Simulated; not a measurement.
# Ionisation potential and electron affinity of Te2Pd (1T monolayer)

Aim: where the band edges of Te2Pd (1T monolayer) lie below the vacuum, level by level.

Method: density functionals and G0W0, plane waves, PAW, Coulomb interaction cut off across the vacuum.

## (1) Set-up

The cell holds 3 atoms: 1 Pd and 2 Te. Cell: a = 3.971 Å, b = 3.971 Å, c = 28.600 Å, α = 90.0°, β = 90.0°, γ = 120.0°. Vacuum lies along c.

The structure was relaxed with PBEsol. The runs that relaxed it are not among those shown. Spin-orbit coupling is left out unless a step names it. The default PAW set here is soft_2. Its files were made with PBE. The Coulomb interaction is cut off across the vacuum.

## (2) PBEsol, 6×6×1 mesh

The cheap functional maps the bands first; the places of the edges decide which points the dearer methods must see.

This step: DFT, PBEsol, plane waves, PAW.

input.yaml

```yaml
crystal:
  lattice:
    - [3.9710432562, 0.0, 0.0]
    - [-1.9855216281, 3.4390243394, 0.0]
    - [0.0, 0.0, 28.6]
  atoms:
    - { symbol: Pd, position: [0.0, 0.0, 0.5] }
    - { symbol: Te, position: [0.3333333333, 0.6666666667, 0.5475690904] }
    - { symbol: Te, position: [0.6666666667, 0.3333333333, 0.4524309096] }
  periodic: [true, true, false]
kpoints:
  mp_grid: { grid: [6, 6, 1] }
  band_path:
    path:
      - [0, 0, 0]
      - [0.5, 0, 0]
      - [0.3333333333333, 0.3333333333333, 0]
      - [0, 0, 0]
    npoints: 10
hamiltonian:
  xc: pbesol
scf:
  occupations: { method: fermi_dirac, width: 0.02 }
  n_extra_bands: 5
output:
  eigenvalues: true
  write_density: true
  write_potential: true
  elf: true
  volumetric_format: npy
```

Started as:

```console
$ dft run input.yaml --threads 4 --pin off --max-ram 13824MiB --backend cpu --events-out ev --progress --plain --runs-dir out
```

Numbers of over 12 decimals in the logs are rounded to 6 here.

What it wrote:

```text
scf.n_extra_bands = 5 over 25 filled bands (N_el = 50.0): the run solves 30 bands
Engine: dft, aarch64-unknown-linux-gnu
Pseudopotentials: kind: paw
Pseudopotential: Pd, paw, valence charge 18, recommended cutoff 420 eV (normal), Pd.paw
Pseudopotential: Te, paw, valence charge 16, recommended cutoff 420 eV (normal), Te.paw
Functional definition: PBEsol
  exchange = pbesol_x
  correlation = pbesol_c
Crystal: 3 atoms, lattice volume = 390.576 Å³
Basis set: ecut = 420 eV, 7715 PW (Γ)
Bands: 30, of which v1, the nominal top of the filled ones, is band 25 counted from 1 (24 counted from 0)
Symmetry: 12 space group operations
Space group: P-3m1 (ITA 164), of the structure as read, at distance tolerance 7.3e-5 Å
k-points: 7 of 36
Non-local potential: Pd, projectors of the file, l = 0: 2, l = 1: 2, l = 2: 2, l = 3: 1
Non-local potential: Te, projectors of the file, l = 0: 2, l = 1: 2, l = 2: 2, l = 3: 2
PAW form: soft (Blöchl's): semilocal exchange-correlation on the pseudo side does not see the compensation charge
PAW frozen core: Pd, regenerated for the run's functional, and the local potential with it (the file was generated under x = pbe(κ = 0.804, μ = 0.219515), c = pbe(β = 0.066725))
PAW frozen core: Te, regenerated for the run's functional, and the local potential with it (the file was generated under x = pbe(κ = 0.804, μ = 0.219515), c = pbe(β = 0.066725))
PAW one-centre angular grid: Pd, 590 points (default); XC on 64 Gauss nodes
PAW one-centre angular grid: Te, 590 points (default); XC on 64 Gauss nodes
Initial density: superposition of atomic densities (neutral atoms: chi_scale 0, normalization atom), corrected by the library's trained network
Initial wavefunctions: pseudopotential atomic-orbital guess
Functional: x = pbesol(κ = 0.804, μ = 0.123457), c = pbesol(β = 0.046)
SCF iter   1: F=—  HF=-20710.299428 eV  |F-HF|=—  |Δ(HF+E_count)|=         —  Δρ=4.12e-3  dr2=8.90e-2  ethr=1.77e-3  ⟨swp⟩=16.0  Hψ=1536  notcnv=0
preconditioner: auto → Resta (q_TF=auto, 1.937 Å⁻¹)  ε∞=2.1  [insulator: Δε(μ)=0.533 eV  Ē_g=8.259 eV  σ=0.020 eV  W_gap=1.00  n_scr=46 (ndim 8)  ℏωp=8.8 eV  f_vac=0.765  D(μ)=0.00/eV (n_scr^D=0)  ε∞_Penn≈2.1  vacuum switching on, ρ_ref=4.9e-3 e/Å³]
SCF iter   2: F=—  HF=-20710.305349 eV  |F-HF|=—  |Δ(HF+E_count)|=   5.92e-3  Δρ=4.58e-3  dr2=1.39e-1  ethr=1.78e-4  ⟨swp⟩=4.3  Hψ=585  notcnv=0  defer=2
SCF iter   3: F=—  HF=-20710.284505 eV  |F-HF|=—  |Δ(HF+E_count)|=   2.08e-2  Δρ=7.25e-4  dr2=3.47e-3  ethr=1.78e-4  ⟨swp⟩=3.0  Hψ=331  notcnv=0  defer=2
SCF iter   4: F=—  HF=-20710.284302 eV  |F-HF|=—  |Δ(HF+E_count)|=   2.02e-4  Δρ=3.41e-4  dr2=9.82e-4  ethr=6.95e-6  ⟨swp⟩=4.3  Hψ=534  notcnv=0  defer=2
SCF iter   5: F=—  HF=-20710.284016 eV  |F-HF|=—  |Δ(HF+E_count)|=   2.86e-4  Δρ=8.36e-5  dr2=4.67e-5  ethr=1.96e-6  ⟨swp⟩=3.3  Hψ=424  notcnv=0  defer=2
SCF iter   6: F=—  HF=-20710.284094 eV  |F-HF|=—  |Δ(HF+E_count)|=   7.76e-5  Δρ=2.23e-5  dr2=2.94e-6  ethr=9.34e-8  ⟨swp⟩=3.4  Hψ=443  notcnv=0  defer=2
SCF iter   7: F=-20710.284094 eV  HF=-20710.284094 eV  |F-HF|=6.57e-8  |Δ(HF+E_count)|=   6.00e-7  Δρ=3.96e-6  dr2=8.32e-8  ethr=2.00e-10  ⟨swp⟩=8.7  Hψ=1096  notcnv=0
SCF 1 converged in 7 iterations: F = -20710.284094 eV  dr2 = 8.32e-8
[...]
NSCF: frozen V_eff on 31 k-points
WARN: The output density's exchange-correlation potential varies sharply where the density is thin. Do not read a vacuum level from v_tot or v_xc, or from such a field of the output density. On a cell that repeats whose density bears no net charge and no dipole along the vacuum's axis use v_es (v_loc + v_h of the components); under efield.dipole_correction with no amplitude use v_es + v_field, which holds any externa [...]
SCF converged after 7 iterations
Free energy (F): -20710.284094 eV
Harris-Foulkes:  -20710.284094 eV  (|F-HF|=6.57e-8)
Internal energy: -20710.284093 eV  (E = F + TS)
E sigma→0 (E₀):  -20710.284094 eV
Entropy (-TS):   -0.000001 eV (-0.000 meV/atom)
Fermi energy:    -4.410055 eV
--- Per-component energies (eV) ---
  E_band       = -1556.211553
  E_kinetic    = 875.821222
  E_local      = -100417.180305  (includes V_loc(G=0)·N_el)
  E_nonlocal   = -397.559885
  E_hartree    = 49946.351218
  E_xc         = -414.734931
  E_vxc        = -419.895673  (∫ρ·V_xc dr)
  E_paw        = -12854.197789  (= ΣΔE_a)
  E_vpaw       = -1090.103538  (= ΣTr[D̂ρ^β])
  E_aug_tail   = -0.000177  (compensation charges beyond the density's cutoff)
  E_ewald      = 42550.164399
  E_core_change = 1.052154  (= ΣΔE_core)
  E_smearing   = -0.000001  (= −TS)
  E_closure    = -0.000000  (closes the sum)
  Σ components = -20710.284094   (vs F -20710.284094, Δ=0.00e0)
--- Band table (eV; the first three rows and the last of 7) ---
  k-point 0: bands = [... 21 lower, -6.6999, -5.3731, -4.6346, -4.6346, -2.8769, -2.8769, -0.6855 (-0.6877°), -0.6612, ... 1 higher]
  k-point 1: bands = [... 21 lower, -7.0168, -5.7165, -5.0751, -4.9639, -4.1628, -3.0582, -0.2401 (-0.2434°), -0.1237, ... 1 higher]
  k-point 2: bands = [... 21 lower, -7.5276, -7.0030, -6.1239, -5.8006, -3.9225, -3.1037, -0.8018, 0.4252, ... 1 higher]
  k-point 6: bands = [... 21 lower, -8.0886, -7.2257, -6.7511, -6.7511, -4.0551, -4.0551, 0.3889, 1.8628, ... 1 higher]
  ° read free of the cell's end (the report's vacuum.weakly_bound_levels)
```

Run time: 3.7 s. Hardware: 4 threads of Arm Neoverse V1, shared host; peak memory 0.69 GiB.

In the SCF lines HF is the Harris–Foulkes energy and dr2 the Hartree energy of the density residual, in eV; the loop may stop once dr2 is under the threshold and the program's other checks hold. Hψ counts applications of the Hamiltonian.

Numbers from this step:

```yaml
filled_bands: 25
gap: 0.2535 eV
valence_top_at: Γ
conduction_bottom_at: k = (0.200, 0.000, 0.000)
least_direct_gap: 0.5562 eV
cell_height: 28.60 Å
thickness_between_outer_atoms: 2.721 Å
ionisation_potential_top_face: 4.635 eV
electron_affinity_top_face: 4.381 eV
```

The gap is indirect, with the least direct gap 0.30 eV higher.

Table of planar mean of the electrostatic potential energy by height above the sheet's middle:

height above the sheet's middle (Å), planar mean of the electrostatic potential energy (eV) and a bar from the least value:
```
     -5.5        0.0 ##############################
     -5.0        0.0 ##############################
     -4.5        0.0 ##############################
     -4.0        0.0 ##############################
     -3.5       -0.2 ##############################
     -3.0       -0.6 #############################
     -2.5       -2.3 #########################
     -2.0       -6.4 ################
     -1.5       -4.3 #####################
     -1.0       -7.2 ##############
     -0.5      -12.2 ###
      0.0      -13.7 
      0.5      -12.2 ###
      1.0       -7.2 ##############
      1.5       -4.3 #####################
      2.0       -6.4 ################
      2.5       -2.3 #########################
      3.0       -0.6 #############################
      3.5       -0.2 ##############################
      4.0        0.0 ##############################
      4.5        0.0 ##############################
      5.0        0.0 ##############################
      5.5        0.0 ##############################
```

## (3) HSE06, 3×3×1 mesh

HSE06 mixes in a quarter of exact exchange at short range. Exchange couples all pairs of k points, which makes a full band path dear, so levels are read on the mesh and at chosen points.

This step: DFT, HSE06, plane waves, PAW.

input.yaml

```yaml
crystal:
  lattice:
    - [3.9710432562, 0.0, 0.0]
    - [-1.9855216281, 3.4390243394, 0.0]
    - [0.0, 0.0, 28.6]
  atoms:
    - { symbol: Pd, position: [0.0, 0.0, 0.5] }
    - { symbol: Te, position: [0.3333333333, 0.6666666667, 0.5475690904] }
    - { symbol: Te, position: [0.6666666667, 0.3333333333, 0.4524309096] }
  periodic: [true, true, false]
kpoints:
  mp_grid: { grid: [3, 3, 1] }
  band_path:
    path:
      - [0.0, 0.0, 0.0]
      - [0.5, 0.0, 0.0]
      - [0.3333333333, 0.3333333333, 0.0]
      - [0.2, 0.0, 0.0]
    npoints: 1
hamiltonian:
  xc: hse06
scf:
  occupations: { method: fixed }
  n_extra_bands: 5
  convergence: { dr2_threshold: 1.0e-10 }
output:
  eigenvalues: true
```

What it wrote:

```text
[...]
davidson cushion auto → on  (no smearing: the cushion is to keep the highest requested band from converging to the state above it; pin scf.eigensolver.cushion to override)
Crystal: 3 atoms, lattice volume = 390.576 Å³
Basis set: ecut = 420 eV, 7715 PW (Γ)
Bands: 30, of which v1, the nominal top of the filled ones, is band 25 counted from 1 (24 counted from 0)
Symmetry: 12 space group operations
[...]
k-points: 3 of 9
[...]
SCF iter   1: F=—  HF=-20933.591592 eV  |F-HF|=—  |Δ(HF+E_count)|=         —  Δρ=2.51e-3  dr2=3.12e-2  ethr=1.77e-3  ⟨swp⟩=13.7  Hψ=442  notcnv=0
[...]
SCF iter   5: F=-20933.585504 eV  HF=-20933.585501 eV  |F-HF|=2.91e-6  |Δ(HF+E_count)|=   1.03e-4  Δρ=5.92e-5  dr2=1.03e-5  ethr=2.45e-8  ⟨swp⟩=5.0  Hψ=533  notcnv=0  defer=1
[...]
SCF 3 converged in 9 iterations: F = -20945.006770 eV  dr2 = 9.81e-11
hybrid outer 2: dexx = +3.723e-6 eV, tail = 5.71e-8 eV, Δε = 3.96e-3 eV (about 1.27e-4 eV left of the loop's levels)
NSCF: frozen V_eff on 4 k-points
hybrid SCF converged: 2 outer / 16 inner (+5 warm-up), last move |dexx| = 3.72e-6 eV, tail = 5.71e-8 eV
Stability not checked: this state was not tested for a lower state beside it, because the functional holds exact exchange (a hybrid, or Hartree-Fock), whose exchange loop this test does not read (fock_operator; see scf.lower_state_search)
Free energy (F): -20945.006771 eV
Frozen-core exchange: fock
[...]
Internal energy: -20945.006771 eV  (E = F + TS)
E sigma→0 (E₀):  -20945.006771 eV
Fermi energy:    -4.708949 eV
[...]
--- Band table (eV) ---
  k-point 0: bands = [... 21 lower, -7.3207, -5.4168, -4.7089, -4.7089, -2.5578, -2.5578, -0.5266, -0.3639, ... 1 higher]
  k-point 1: bands = [... 21 lower, -8.2223, -7.5322, -6.4281, -5.9882, -3.6318, -2.7464, -0.2042, 0.7504, ... 1 higher]
  k-point 2: bands = [... 21 lower, -9.1571, -7.5160, -7.3489, -7.3489, -3.7432, -3.7432, 0.9991, 2.3266, ... 1 higher]
  the weakly bound empty levels are not read free of the cell's end (exact_exchange)
```

The job ended after 41 s (4 threads; peak memory 2.5 GiB; 2.5 min of CPU time).

Numbers from this step:

```yaml
gap: 0.5736 eV
valence_top_at: Γ
conduction_bottom_at: k = (0.200, 0.000, 0.000)
least_direct_gap: 0.8552 eV
cell_height: 28.60 Å
thickness_between_outer_atoms: 2.721 Å
ionisation_potential_top_face: 4.709 eV
electron_affinity_top_face: 4.135 eV
exact_exchange_fraction: 0.25
```

The gap stands +0.32 eV against PBEsol.

## (4) PBE0, 3×3×1 mesh

PBE0 differs from HSE06 by long-range exchange, so the pair shows what that tail is worth.

This step: DFT, PBE0, plane waves, PAW.

Changes to input.yaml since step 3:

```diff
@@ -20,3 +20,3 @@
 hamiltonian:
-  xc: hse06
+  xc: pbe0
 scf:
@@ -24,3 +24,2 @@
   n_extra_bands: 5
-  convergence: { dr2_threshold: 1.0e-10 }
 output:
```

What it wrote:

```text
[...]
Crystal: 3 atoms, lattice volume = 390.576 Å³
Basis set: ecut = 420 eV, 7715 PW (Γ)
Bands: 30, of which v1, the nominal top of the filled ones, is band 25 counted from 1 (24 counted from 0)
Symmetry: 12 space group operations
[...]
k-points: 3 of 9
[...]
SCF iter   1: F=—  HF=-20933.591541 eV  |F-HF|=—  |Δ(HF+E_count)|=         —  Δρ=2.51e-3  dr2=3.13e-2  ethr=1.77e-3  ⟨swp⟩=13.7  Hψ=442  notcnv=0
[...]
Internal energy: -20942.712165 eV  (E = F + TS)
E sigma→0 (E₀):  -20942.712165 eV
Fermi energy:    -5.038239 eV
[...]
--- Band table (eV) ---
  k-point 0: bands = [... 21 lower, -7.7260, -5.7193, -5.0382, -5.0382, -2.2421, -2.2421, -0.2922, -0.1356, ... 1 higher]
  k-point 1: bands = [... 21 lower, -8.6305, -7.9135, -6.7885, -6.3249, -3.3005, -2.4166, 0.1408, 1.0401, ... 1 higher]
  k-point 2: bands = [... 21 lower, -9.5810, -7.8819, -7.7277, -7.7277, -3.4148, -3.4148, 1.3596, 2.6772, ... 1 higher]
  the weakly bound empty levels are not read free of the cell's end (exact_exchange)
[key lines of the parts left out:]
Free energy (F): -20942.712165 eV
```

Elapsed: 43 s, on 4 threads; peak memory 2.4 GiB.

This step gave:

```yaml
gap: 1.027 eV
valence_top_at: Γ
conduction_bottom_at: k = (0.200, 0.000, 0.000)
least_direct_gap: 1.153 eV
ionisation_potential_top_face: 5.038 eV
electron_affinity_top_face: 4.011 eV
```

The gap stands +0.77 eV against PBEsol.

## (5) G0W0@PBEsol, 110 bands, 6×6×1 mesh

G0W0 replaces the xc potential by the self-energy, built once from these orbitals. Only a window of levels is corrected, while the sums run over the empty bands that the input names.

This step: G0W0 on PBEsol, plane waves, PAW.

input.yaml

```yaml
crystal:
  lattice:
    - [3.9710432562, 0.0, 0.0]
    - [-1.9855216281, 3.4390243394, 0.0]
    - [0.0, 0.0, 28.6]
  atoms:
    - { symbol: Pd, position: [0.0, 0.0, 0.5] }
    - { symbol: Te, position: [0.3333333333, 0.6666666667, 0.5475690904] }
    - { symbol: Te, position: [0.6666666667, 0.3333333333, 0.4524309096] }
  periodic: [true, true, false]
kpoints:
  mp_grid: { grid: [6, 6, 1] }
hamiltonian:
  xc: pbesol
scf:
  occupations: { method: fixed }
gw:
  n_empty_bands: 85
  ecut_chi: 21.0
  qp_bands: [v2, c2]
  qp_kpoints: band_edges
  screening: { model: contour_deformation }
```

What it wrote:

```text
[...]
Crystal: 3 atoms, lattice volume = 390.576 Å³
Basis set: ecut = 420 eV, 7715 PW (Γ)
Bands: 30, of which v1, the nominal top of the filled ones, is band 25 counted from 1 (24 counted from 0)
Symmetry: 12 space group operations
[...]
k-points: 7 of 36
[...]
1    27     -3.0586   -15.3562    -2.5439   -18.6410  0.6461    -2.2482    -2.3176  root
[...]
6    24     -6.7515   -24.4460     3.7461   -20.8973  0.6279    -6.5603    -6.5540  root
     6    25     -6.7515   -24.4460     3.7461   -20.8973  0.6279    -6.5603    -6.5540  root
     6    26     -4.0554   -14.2011    -2.3794   -17.2229  0.6525    -3.3609    -3.4130  root
     6    27     -4.0554   -14.2011    -2.3794   -17.2229  0.6525    -3.3609    -3.4130  root
[key lines of the parts left out:]
SCF converged after 7 iterations
Free energy (F): -20710.284094 eV
Fermi energy:    -4.634955 eV
```

Wall time 21 s (4 threads); peak memory 0.81 GiB; 77 s of CPU time.

Numbers from this step:

* bands summed: 110
* plane waves in the screening matrix: 99
* G0W0 gap on the mesh: 0.6121 eV
* k of the valence top: 0, 0, 0
* k of the conduction bottom: 0, 0.1667, 0
* starting gap on the mesh: 0.4718 eV
* least direct G0W0 gap on the computed points: 1.126 eV

The gap on the mesh goes from 0.47 eV to 0.61 eV, a correction of +0.14 eV. Between the two edge states, bare exchange in place of the xc potential would open the gap by 3.17 eV, and correlation takes back 3.03 eV. The start differs from the 0.25 eV found before because this mesh misses an edge.

[end of part 1 of 2]

[Paths, hosts, dates, memory and timing lines, banners, echoed tables and standing remarks are left out of the program output.]

[Logs are printed without paths, hosts, clocks, repeated set-up lines and the standing remarks that a program may print on its own settings, such as how far it seeks lower states.]

[Runs of the session that timed out or met a known fault of the program may be left out.]

[Cells called generated may have been cut or substituted from an entry of the Crystallography Open Database or the Materials Project.]

[Hosts, paths, dates, database ids (printed as entryN), source tags and the programs' standing remarks are cut or masked in the printed files.]
